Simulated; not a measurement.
# 1 ML Ni on Au(111), fcc site, 2 substrate layers: which magnetic order is lowest

Does 1 ML Ni on Au(111), fcc site, 2 substrate layers prefer parallel or opposed moments?

Program: an electronic-structure code. Level of theory: LDA; plane-wave spin-polarised DFT, collinear, PAW, self-consistent single point; PAW set soft_1. Results are calculated unless marked as measured.

### 1. The structure

The cell holds 3 atoms: 2 Au and 1 Ni. Its edges and angles: a = 2.878 Å, b = 2.878 Å, c = 18.451 Å, α = 90.0°, β = 90.0°, γ = 120.0°. pseudomorphic film on a typed substrate lattice, hard-sphere layer spacings, unrelaxed, 14 A of vacuum. Vacuum lies along c.

### 2. Order 1, typed as ferro +

The density is converged from the given moments; the state reached depends on that start.

All moments start parallel, the simplest order.

input.yaml

```yaml
crystal:
  lattice:
    - [2.877925, 0.0, 0.0]
    - [-1.438962, 2.492356, 0.0]
    - [0.0, 0.0, 18.451249]
  atoms:
    - { symbol: Au, position: [0.0, 0.0, 0.379378] }
    - { symbol: Au, position: [0.666667, 0.333333, 0.506731] }
    - { symbol: Ni, position: [0.333333, 0.666667, 0.620622], spin: 1.0 }
magnetization:
  spin_polarized: true
kpoints:
  mp_grid: { grid: [16, 16, 1] }
hamiltonian:
  xc: lda
  pseudopotentials: { kind: paw, paw: { folder: soft_1 }, xc_functional: pbe }
scf:
  occupations: { method: fermi_dirac, width: 0.15 }
  lower_state_search: "off"
checkpoint:
  write: ground.run
  compress: false
  write_wavefunctions: false
  write_every: 100000
```

On the command line:

```console
$ dft run input.yaml --threads 4 --pin off --max-ram 8192MiB --backend cpu --events-out ev --progress --plain --runs-dir out
```

Numbers of over 12 decimals in the logs are rounded to 6 here.

What it wrote:

```text
Warning: the atoms were moved onto the symmetric positions of the space group found under crystal.symmetry.tolerance 1.0e-5 (fractional; no operation is sought that the atoms, as they stand in a round, miss by more than twice it, and no atom is moved by as much as it), and the run uses the moved positions. Before a round's move an operation carried an atom to 2.88e-6 Å from where it should land, the largest such dist [...]
band count auto-derived: 36 (N_el = 56.0; filled up to band 28; 35 by the electrons, moments and atoms)
Engine: dft, aarch64-unknown-linux-gnu
Pseudopotentials: kind: paw
Pseudopotential: Au, paw, valence charge 19, recommended cutoff 420 eV (normal), soft_1/Au.paw
Pseudopotential: Ni, paw, valence charge 18, recommended cutoff 420 eV (normal), soft_1/Ni.paw
Functional definition: SPW92
  exchange = slater_x
  correlation = pw_c
Crystal: 3 atoms, lattice volume = 132.347 Å³
Basis set: ecut = 420 eV, 2593 PW (Γ)
Bands: 36, of which v1, the nominal top of the filled ones, is band 28 counted from 1 (27 counted from 0)
Symmetry: 6 space group operations
Space group: P3m1 (ITA 156), of the structure as read, at distance tolerance 5.1e-5 Å
Magnetic group: BNS 156.49 (UNI 1279), of the structure as read, at distance tolerance 5.1e-5 Å
k-points: 30 of 256 (time reversal used)
Non-local potential: Au, projectors of the file, l = 0: 3, l = 1: 2, l = 2: 2, l = 3: 1
Non-local potential: Ni, projectors of the file, l = 0: 3, l = 1: 2, l = 2: 3, l = 3: 1
PAW form: soft (Blöchl's): semilocal exchange-correlation on the pseudo side does not see the compensation charge
PAW frozen core: Au, regenerated for the run's functional, and the local potential with it (the file was generated under x = pbe(κ = 0.804, μ = 0.219515), c = pbe(β = 0.066725))
PAW frozen core: Ni, regenerated for the run's functional, and the local potential with it (the file was generated under x = pbe(κ = 0.804, μ = 0.219515), c = pbe(β = 0.066725))
PAW one-centre angular grid: Au, 590 points (default); XC on 64 Gauss nodes
PAW one-centre angular grid: Ni, 590 points (default); XC on 64 Gauss nodes
Initial density: superposition of atomic densities (neutral atoms: chi_scale 0, normalization atom)
Starting moments: Σ|m| = 1 μB on 1 of 3 sites
Initial wavefunctions: pseudopotential atomic-orbital guess
Functional: x = slater, c = lda
SCF iter   1: F=—  HF=-31508.859806 eV  |F-HF|=—  |Δ(HF+E_count)|=         —  Δρ=1.11e-1 (↑4.69e-2 ↓1.11e-1)  dr2=6.93e1  dr2_m=1.70e0  M=0.049 μB ∫|m|=0.096 μB  β_m=0.30  ethr=3.10e-3  ⟨swp⟩=7.7  Hψ=10058  notcnv=0  defer=14
preconditioner: auto → LDOS  [metal: Δε(μ)=0.022 eV  Ē_g=9.088 eV  σ=0.150 eV  W_gap=0.04  n_scr=12 (ndim 8)  ℏωp=18.3 eV  f_vac=0.574  D(μ)=2.30/eV (n_scr^D=10)]
spin=Collinear: LDOS preconditioning applied to the charge; magnetization (m = ρ↑ − ρ↓) channel mixes plain (no charge-response kernel on spin).
SCF iter   2: F=—  HF=-31506.124909 eV  |F-HF|=—  |Δ(HF+E_count)|=    2.73e0  Δρ=9.14e-2 (↑6.42e-2 ↓9.14e-2)  dr2=2.16e1  dr2_m=2.45e-1  M=0.997 μB ∫|m|=1.053 μB  β_m=1.00  ethr=3.10e-3  ⟨swp⟩=3.3  Hψ=5272  notcnv=0  defer=82
SCF iter   3: F=—  HF=-31504.338068 eV  |F-HF|=—  |Δ(HF+E_count)|=    1.79e0  Δρ=5.43e-2 (↑9.84e-3 ↓5.43e-2)  dr2=8.36e0  dr2_m=8.88e-1  M=0.314 μB ∫|m|=0.402 μB  β_m=0.30  ethr=3.10e-3  ⟨swp⟩=3.0  Hψ=5059  notcnv=0  defer=44
SCF iter   4: F=—  HF=-31504.036812 eV  |F-HF|=—  |Δ(HF+E_count)|=   3.01e-1  Δρ=1.47e-2 (↑1.47e-2 ↓1.33e-2)  dr2=1.14e0  dr2_m=1.64e-3  M=0.731 μB ∫|m|=0.815 μB  β_m=0.30  ethr=3.10e-3  ⟨swp⟩=2.0  Hψ=3111  notcnv=0  defer=88
SCF iter   5: F=—  HF=-31503.995775 eV  |F-HF|=—  |Δ(HF+E_count)|=   4.10e-2  Δρ=6.89e-3 (↑5.05e-3 ↓6.89e-3)  dr2=2.27e-2  dr2_m=3.91e-2  M=0.594 μB ∫|m|=0.698 μB  β_m=0.30  ethr=2.03e-3  ⟨swp⟩=2.0  Hψ=2927  notcnv=0  defer=76
SCF iter   6: F=—  HF=-31503.999157 eV  |F-HF|=—  |Δ(HF+E_count)|=   3.38e-3  Δρ=3.85e-3 (↑3.85e-3 ↓3.18e-3)  dr2=7.64e-3  dr2_m=1.46e-2  M=0.605 μB ∫|m|=0.709 μB  β_m=1.00  ethr=4.06e-5  ⟨swp⟩=2.1  Hψ=3079  notcnv=0  defer=76
SCF iter   7: F=—  HF=-31504.006411 eV  |F-HF|=—  |Δ(HF+E_count)|=   7.25e-3  Δρ=1.47e-3 (↑1.47e-3 ↓1.14e-3)  dr2=1.04e-2  dr2_m=5.16e-5  M=0.596 μB ∫|m|=0.705 μB  β_m=0.30  ethr=1.36e-5  ⟨swp⟩=2.0  Hψ=3291  notcnv=0  defer=76
SCF iter   8: F=—  HF=-31504.006000 eV  |F-HF|=—  |Δ(HF+E_count)|=   4.11e-4  Δρ=8.83e-4 (↑6.20e-4 ↓8.83e-4)  dr2=9.95e-5  dr2_m=6.66e-4  M=0.581 μB ∫|m|=0.691 μB  β_m=0.30  ethr=1.36e-5  ⟨swp⟩=1.1  Hψ=2090  notcnv=0  defer=76
Mixer restart at iter 8: flushing history
spin-set hold released at iteration 8 (site moments contracting): the magnetisation degrees of freedom join the quasi-Newton model from the next iteration; the mixer history was flushed
SCF iter   9: F=—  HF=-31504.006061 eV  |F-HF|=—  |Δ(HF+E_count)|=   6.09e-5  Δρ=7.61e-4 (↑5.83e-4 ↓7.61e-4)  dr2=7.18e-5  dr2_m=5.39e-4  M=0.578 μB ∫|m|=0.688 μB  β_m=0.44  ethr=1.78e-7  ⟨swp⟩=2.0  Hψ=2881  notcnv=0  defer=76
[...]
SCF iter  17: F=-31504.006230 eV  HF=-31504.006230 eV  |F-HF|=5.46e-10  |Δ(HF+E_count)|=  4.95e-10  Δρ=6.45e-7 (↑2.55e-7 ↓6.45e-7)  dr2=9.99e-10  dr2_m=6.37e-11  M=0.560 μB ∫|m|=0.664 μB  β_m=1.00  ethr=2.66e-11  ⟨swp⟩=1.0  Hψ=5698  notcnv=0
Mixer restart at iter 17: flushing history
SCF iter  18: F=-31504.006230 eV  HF=-31504.006230 eV  |F-HF|=7.94e-7  |Δ(HF+E_count)|=   2.69e-8  Δρ=1.23e-5 (↑4.28e-6 ↓1.23e-5)  dr2=8.14e-7  dr2_m=2.06e-8  M=0.560 μB ∫|m|=0.664 μB  β_m=1.00  ethr=1.78e-12  ⟨swp⟩=3.2  Hψ=4490  notcnv=0  defer=76  κ⁻¹=1.0e0(r=1)
iter 19 met the thresholds in force, and the SCF goes on: an eigenvalue changes by 3.22 meV, over its tolerance of 1.00 meV (output.eigenvalues, Limitations)
SCF iter  19: F=-31504.006230 eV  HF=-31504.006230 eV  |F-HF|=2.27e-9  |Δ(HF+E_count)|=   2.51e-8  Δρ=4.69e-7 (↑4.69e-7 ↓4.19e-7)  dr2=2.27e-9  dr2_m=5.01e-12  M=0.560 μB ∫|m|=0.664 μB  β_m=1.00  ethr=1.78e-12  ⟨swp⟩=1.0  Hψ=6648  notcnv=0  κ⁻¹=7.4e-4(r=2)
iter 20 met the thresholds in force, and the SCF goes on: an eigenvalue changes by 1.95 meV, over its tolerance of 1.00 meV (output.eigenvalues, Limitations)
SCF iter  20: F=-31504.006230 eV  HF=-31504.006230 eV  |F-HF|=3.38e-10  |Δ(HF+E_count)|=  2.18e-10  Δρ=2.93e-7 (↑1.74e-7 ↓2.93e-7)  dr2=3.68e-10  dr2_m=6.32e-12  M=0.560 μB ∫|m|=0.664 μB  β_m=1.00  ethr=1.78e-12  ⟨swp⟩=1.0  Hψ=5449  notcnv=0  κ⁻¹=7.3e-5(r=3)
iter 21 met the thresholds in force, and the SCF goes on: an eigenvalue changes by 1.41 meV, over its tolerance of 1.00 meV (output.eigenvalues, Limitations)
SCF iter  21: F=-31504.006230 eV  HF=-31504.006230 eV  |F-HF|=1.06e-10  |Δ(HF+E_count)|=  4.73e-11  Δρ=1.43e-7 (↑6.46e-8 ↓1.43e-7)  dr2=1.32e-10  dr2_m=3.20e-12  M=0.560 μB ∫|m|=0.664 μB  β_m=1.00  ethr=1.00e-12  ⟨swp⟩=1.0  Hψ=5065  notcnv=0  κ⁻¹=1.8e-5(r=4)
SCF iter  22: F=-31504.006230 eV  HF=-31504.006230 eV  |F-HF|=3.27e-11  |Δ(HF+E_count)|=  4.37e-11  Δρ=9.26e-8 (↑1.77e-8 ↓9.26e-8)  dr2=5.13e-11  dr2_m=2.25e-12  M=0.560 μB ∫|m|=0.664 μB  ethr=1.00e-12  ⟨swp⟩=1.0  Hψ=4496  notcnv=0
SCF 1 converged in 22 iterations: F = -31504.006230 eV  dr2 = 5.13e-11
  greatest PAW one-centre occupation: 1.002 electrons in one spin orbital (limit 2), on the Ni atom at site 2 (counted from 0), in its partial waves of l = 1
SCF converged after 22 iterations
an eigenvalue changed by more than its tolerance at an iteration that met the thresholds in force, so the SCF went on 5 times, its first undamped step at iteration 17: the last check found none over its tolerance
Magnetization: 0.5601 μB (28.2800 up, 27.7200 down)
Absolute magnetization: 0.6651 μB (∫|ρ↑−ρ↓|, with the PAW one-centre terms)
Spin contamination: 0.0261 ħ² per cell (⟨S²⟩ above its minimum at these occupations)
Per-site moments (μB) at R_I (Å): [(-0.00610204, 1.187144), (-0.000134234, 1.105071), (0.601110, 1.105071)]
Free energy (F): -31504.006230 eV
Harris-Foulkes:  -31504.006230 eV  (|F-HF|=3.27e-11)
Internal energy: -31503.761342 eV  (E = F + TS)
E sigma→0 (E₀):  -31503.883786 eV
Entropy (-TS):   -0.244888 eV (-81.629 meV/atom)
Fermi energy:    3.084868 eV
--- Per-component energies (eV) ---
  E_band       = -1606.577907
  E_kinetic    = 1491.217925
  E_local      = -58652.323095  (includes V_loc(G=0)·N_el)
  E_nonlocal   = 102.568139
  E_hartree    = 28762.143725
  E_xc         = -535.560453
  E_vxc        = -661.664404  (∫ρ·V_xc dr)
  E_paw        = -20490.327442  (= ΣΔE_a)
  E_vpaw       = -1410.668084  (= ΣTr[D̂ρ^β])
  E_aug_tail   = 0.003835  (compensation charges beyond the density's cutoff)
  E_ewald      = 17817.036410
  E_core_change = 1.479613  (= ΣΔE_core)
  E_smearing   = -0.244888  (= −TS)
  E_closure    = -0.000000  (closes the sum)
  Σ components = -31504.006230   (vs F -31504.006230, Δ=0.00e0)
```

Run time: 16 s. Hardware: 4 threads of Arm Neoverse V2, shared host; peak memory 0.49 GiB; 59 s of CPU time.

Reading the cycles: dr2 is the Hartree energy of the density residual (eV), the measure of convergence; HF is the Harris–Foulkes estimate of the energy, which meets the free energy F at convergence.

Site moment by atom:

| atom | site moment (μB) |
| --- | --- |
| Au1 | -0.006 |
| Au2 | 0.000 |
| Ni3 | 0.601 |

The run ends ferromagnetic, with moments up to 0.601 μB.

### 3. Start 2: antiferro q=(0,1/2,0) +−

Wavevectors q are in fractions of the reciprocal vectors of the first cell as typed.

Now an order with opposed moments, at the same cutoff and smearing.

The cell is doubled to 6 atoms to hold this order.

input.yaml, the sections that differ from step 2:

```yaml
crystal:
  lattice:
    - [2.877925, 0.0, 0.0]
    - [-2.877924, 4.984712, 0.0]
    - [0.0, 0.0, 18.451249]
  atoms:
    - { symbol: Au, position: [0.0, 0.0, 0.379378] }
    - { symbol: Au, position: [0.0, 0.5, 0.379378] }
    - { symbol: Au, position: [0.666667, 0.1666665, 0.506731] }
    - { symbol: Au, position: [0.666667, 0.6666665, 0.506731] }
    - { symbol: Ni, position: [0.333333, 0.3333335, 0.620622], spin: 1.0 }
    - { symbol: Ni, position: [0.333333, 0.8333335, 0.620622], spin: -1.0 }
kpoints:
  mp_grid: { grid: [16, 8, 1] }
# magnetization, hamiltonian, scf, checkpoint: as in step 2
```

What it wrote:

```text
[...]
Crystal: 6 atoms, lattice volume = 264.695 Å³
Basis set: ecut = 420 eV, 5201 PW (Γ)
Bands: 71, of which v1, the nominal top of the filled ones, is band 56 counted from 1 (55 counted from 0)
Symmetry: 2 space group operations
[...]
k-points: 41 of 128 (time reversal used)
[...]
Starting moments: Σ|m| = 2 μB on 2 of 6 sites
Starting magnetic order: antiferromagnet; a translation exchanges its spin sublattices: spin-degenerate at every k-point
[...]
SCF iter   1: F=—  HF=-63017.722969 eV  |F-HF|=—  |Δ(HF+E_count)|=         —  Δρ=8.49e-2 (↑8.49e-2 ↓8.49e-2)  dr2=1.38e2  dr2_m=3.33e0  M=0.000 μB ∫|m|=0.198 μB  β_m=0.30  ethr=3.10e-3  ⟨swp⟩=7.5  Hψ=12691  notcnv=0  defer=89
[...]
SCF iter  24: F=-63007.987671 eV  HF=-63007.987671 eV  |F-HF|=6.18e-10  |Δ(HF+E_count)|=   1.18e-8  Δρ=3.65e-7 (↑3.61e-7 ↓3.65e-7)  dr2=1.81e-10  dr2_m=2.39e-10  M=0.000 μB ∫|m|=0.433 μB  ethr=2.64e-12  ⟨swp⟩=1.1  Hψ=8578  notcnv=0
SCF 1 converged in 24 iterations: F = -63007.987671 eV  dr2 = 1.81e-10
[...]
SCF converged after 24 iterations
Magnetization: 0.0000 μB (56.0000 up, 56.0000 down)
Absolute magnetization: 0.4336 μB (∫|ρ↑−ρ↓|, with the PAW one-centre terms)
[...]
Per-site moments (μB) at R_I (Å): [(0.000946784, 1.187144), (-0.000946784, 1.187144), (0.00337513, 1.105071), (-0.00337513, 1.105071), (0.198321, 1.105071), (-0.198321, 1.105071)]
Free energy (F): -63007.987671 eV
[...]
Internal energy: -63007.457686 eV  (E = F + TS)
E sigma→0 (E₀):  -63007.722678 eV
Entropy (-TS):   -0.529986 eV (-88.331 meV/atom)
Fermi energy:    3.051012 eV
[...]
```

Wall time 43 s (4 threads); peak memory 1.2 GiB.

Site moment by atom:

| atom | site moment (μB) |
| --- | --- |
| Au1 | 0.001 |
| Au2 | -0.001 |
| Au3 | 0.003 |
| Au4 | -0.003 |
| Ni5 | 0.198 |
| Ni6 | -0.198 |

The run ends antiferromagnetic, with moments up to 0.198 μB, 4.13 meV an atom above the first run in free energy.

### 4. The states side by side

Lowest of the starts tried; no proof of the ground state. Ranking, by row:

| typed order | final state | order kept | energy over the lowest (meV an atom) | energy (meV a magnetic atom) | largest moment (μB) | net moment (μB a cell) | atoms |
| --- | --- | --- | --- | --- | --- | --- | --- |
| ferro + | ferromagnetic | yes | 0 | 0 | 0.601 | 0.56 | 3 |
| antiferro q=(0,1/2,0) +- | antiferromagnetic | yes | 4.132 | 12.39 | 0.198 | 0 | 6 |

### 5. What came out

- lowest state found: ferromagnetic (typed ferro +)
- largest site moment in that state: 0.601 μB
- net moment a cell in that state: 0.56 μB
- next state: antiferromagnetic, 12.4 meV a magnetic atom higher

**Reading.** Of the runs that finished, the ferromagnetic state from the start «ferro +» lies lowest, with moments up to 0.601 μB, 12 meV a magnetic atom below the next, an antiferromagnetic state. These are free energies at a smearing of 0.15 eV.

**Limits.** Only free energies at a smearing of 0.15 eV are compared; with states at the Fermi level the differences shift at zero width. Only the starts of this study were tried; further patterns, canted and longer-period orders are not in the ranking. The program's own search for lower states was off in the run that this rests on.

[Logs and program files are shortened in this print: banners, set-up blocks, solver, clock and traceback lines can be left out without a mark of their own.]

[Logs are printed without paths, hosts, clocks, repeated set-up lines and the standing remarks that a program may print on its own settings, such as how far it seeks lower states.]

[Hosts, paths, dates, database ids (printed as entryN), source tags and the programs' standing remarks are cut or masked in the printed files.]

[Where a cell is said to come from a database of computed structures, the database is the Materials Project.]
